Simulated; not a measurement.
# Hf(0001) / 6.0 Å vacuum / Zr(0001) under bias, part 2 of 2

How does Hf(0001) / 6.0 Å vacuum / Zr(0001) conduct as the bias rises, and where does the voltage fall?

unnamed code; plane-wave DFT, PBEsol, PAW files; density and current solved under bias between two reservoirs (Landauer), atoms on ideal sites; PAW set soft_1.

So far: The starting structure; Current against voltage.

### 2. Current against voltage (continued)

ELF in the ca plane at fractional y = 0.333, with atoms of Hf and Zr within 0.2 Å of it. It is the smooth field of the valence electrons, not physical close to the nuclei.

Ten even steps from '0' (0.05) to '9' (0.86), each cell a mean:
```
64123211233135641011000001003676313321123214
98425656663279984000000000017868723665555238
99525778873389995000000000028725833787776358
97324555663269983000000000016878723654455237
53123211233124531111000001102565213322222213
11332122113321112332100012322111232123311331
23441133213543234543100013443222342125421343
11232122113321112332100012221121133113311321
```
Columns run along c (16.0 Å, from fractional 0.37 to 0.61 of the cell), rows up along a (3.2 Å). Atoms in or near the plane, at fractional coordinates: Hf at (0.45, 0.67), Zr at (0.54, 0.67).

Electrostatic potential energy in the ca plane at fractional y = 0.333, with atoms of Hf and Zr within 0.2 Å of it. With pseudopotentials it is smooth inside the atoms' cores, unlike the true potential.

Ten even steps from '0' (-35 eV) to '9' (16 eV), each cell a mean:
```
35789888898753357899999999986323689988889985
32589999998622325899999999973000178999999861
52479999998524424799999999872000068999999850
22589999998632225899999999973000278999999861
45788887889864457899999999987434689987789986
88898766789988888999999999998888899876678998
89998755689998899999999999999888999865578999
78898766789987788999999999998877899876678998
```
Columns run along c (16.0 Å, from fractional 0.37 to 0.61 of the cell; values clipped at the 3rd and 97th percentile), rows up along a (3.2 Å). Atoms in or near the plane, at fractional coordinates: Hf at (0.45, 0.67), Zr at (0.54, 0.67).

The biased cycles converged, and the potential of a lead differs from one period to the next by at most 107 meV, more than the few hundredths of an eV wanted.

By hand: at 1 V the transmission averages 0.0757 per spin between −V/2 and V/2, so I ≈ G0 T V = 7.748×10⁻⁵ S × 0.0757 × 1 V = 5.9e-6 A, against 5.7e-6 A from the program's sum.

### 3. Slope of the curve

This step: plane-wave DFT, PBEsol, PAW files; density and current solved under bias between two reservoirs (Landauer), differences of the sweep; PAW set soft_1.

dI/dV by differences against bias:

| bias (V) | dI/dV by differences (G0 a cell) |
| --- | --- |
| -0.750 | 0.0700 |
| -0.250 | 0.0253 |
| 0.250 | 0.0682 |
| 0.750 | 0.0787 |

Rectification, by row:

| \|V\| (V) | I(+V) / \|I(-V)\| |
| --- | --- |
| 0.5 | 2.697 |
| 1 | 1.541 |

### 4. The same junction, with changed settings

A repeat with a deliberate mistake in the input, to see how the program answers it.

This step: plane-wave DFT, PBEsol, PAW files; density and current solved under bias between two reservoirs (Landauer), atoms on ideal sites; changed: output.current_voltage.leads = [[0, 2]].

File input.yaml:

```yaml
crystal:
  lattice:
    - [3.1967, 0.0, 0.0]
    - [-1.59835, 2.7684234083, 0.0]
    - [0.0, 0.0, 66.4359524169]
  atoms:
    - { symbol: Hf, position: [0.3333333333, 0.6666666667, 0.1053646368] }
    - { symbol: Hf, position: [0.6666666667, 0.3333333333, 0.1434298697] }
    - { symbol: Hf, position: [0.3333333333, 0.6666666667, 0.1814951026] }
    - { symbol: Hf, position: [0.6666666667, 0.3333333333, 0.2195603355] }
    - { symbol: Hf, position: [0.3333333333, 0.6666666667, 0.2576255683] }
    - { symbol: Hf, position: [0.6666666667, 0.3333333333, 0.2956908012] }
    - { symbol: Hf, position: [0.3333333333, 0.6666666667, 0.3337560341] }
    - { symbol: Hf, position: [0.6666666667, 0.3333333333, 0.371821267] }
    - { symbol: Hf, position: [0.3333333333, 0.6666666667, 0.4098864998] }
    - { symbol: Hf, position: [0.6666666667, 0.3333333333, 0.4479517327] }
    - { symbol: Zr, position: [0.6666666667, 0.3333333333, 0.5382642786] }
    - { symbol: Zr, position: [0.3333333333, 0.6666666667, 0.5778610658] }
    - { symbol: Zr, position: [0.6666666667, 0.3333333333, 0.6174578529] }
    - { symbol: Zr, position: [0.3333333333, 0.6666666667, 0.6570546401] }
    - { symbol: Zr, position: [0.6666666667, 0.3333333333, 0.6966514273] }
    - { symbol: Zr, position: [0.3333333333, 0.6666666667, 0.7362482145] }
    - { symbol: Zr, position: [0.6666666667, 0.3333333333, 0.7758450016] }
    - { symbol: Zr, position: [0.3333333333, 0.6666666667, 0.8154417888] }
    - { symbol: Zr, position: [0.6666666667, 0.3333333333, 0.855038576] }
    - { symbol: Zr, position: [0.3333333333, 0.6666666667, 0.8946353632] }
kpoints:
  mp_grid: { grid: [7, 7, 1] }
hamiltonian:
  xc: pbesol
  pseudopotentials: { kind: paw, paw: { folder: soft_1 }, xc_functional: pbe }
scf:
  occupations: { method: fermi_dirac, width: 0.1 }
  max_iter: 80
output:
  current_voltage:
    leads: [[0, 2]]
    bias: [0.5, -0.5, 1.0, -1.0]
    kmesh: [20, 20]
    de: 0.036
    electrode_ends: [9, 10]
  write_potential: true
  write_density: true
  volumetric_format: npy
```

Launch:

```sh
$ dft run input.yaml --threads 8 --pin off --max-ram 15360MiB --backend cpu --events-out ev --progress --plain --runs-dir out
```

Numbers of over 12 decimals in the logs are rounded to 6 here.

Log:

```text
Error: YAML parse error: error: line 37 column 5: invalid length 1, expected an array of length 2
  --> <input>:37:5
   |
35 | output:
36 |   current_voltage:
37 |     leads: [[0, 2]]
   |     ^ invalid length 1, expected an array of length 2
38 |     bias: [0.5, -0.5, 1.0, -1.0]
39 |     kmesh: [20, 20]
   |
```

The job ended after 0.59 s (8 threads of Arm Neoverse V1, shared host; peak memory 0.023 GiB).

The input was rejected at the start.

The program's message: “Error: YAML parse error: error: line 37 column 5: invalid length 1, expected an array of length 2”

The change that led to it: output.current_voltage.leads = [[0, 2]].

### 5. Summary of results

| Item | Value |
| --- | --- |
| conductance at 0 V | 7.1e13 S/m² |
| current density at -1 V | -4.17e13 A/m² |
| current density at -0.5 V | -1.11e13 A/m² |
| current density at 0.5 V | 2.98e13 A/m² |
| current density at 1 V | 6.43e13 A/m² |
| voltage drop at 1 V | 0.901 V |

What this shows: The junction passes 6.4e13 A/m² at 1 V and has a conductance of 7.1e13 S/m² at 0 V. With 0.082 G0 per surface cell the junction lies between tunnelling and contact. 90.1 % of the bias falls between the cuts in the two leads at 1 V, the rest at the reservoirs. From 0.5 to 1 V in size, I/V changes by a factor of 1.1 on the positive branch (near linear) and 1.9 on the negative one (superlinear). At ±1 V the current is 1.5 times larger when the lower lead has the higher Fermi level, and the half mesh gives the same sense (1.5). The leads' potential fails to repeat by up to 107 meV, more than the few hundredths of an eV wanted. On every other k-point the current differs by up to 17 % (at -0.5 V), so the mesh isn't converged. Spin-orbit coupling is left out, which matters for Hf. Zr(0001) is compressed by 1.1 % in plane to fit Hf(0001), at its own atomic volume.

[Logs are printed without paths, hosts, clocks, repeated set-up lines and the standing remarks that a program may print on its own settings, such as how far it seeks lower states.]

[Hosts, paths, dates, database ids (printed as entryN), source tags and the programs' standing remarks are cut or masked in the printed files.]
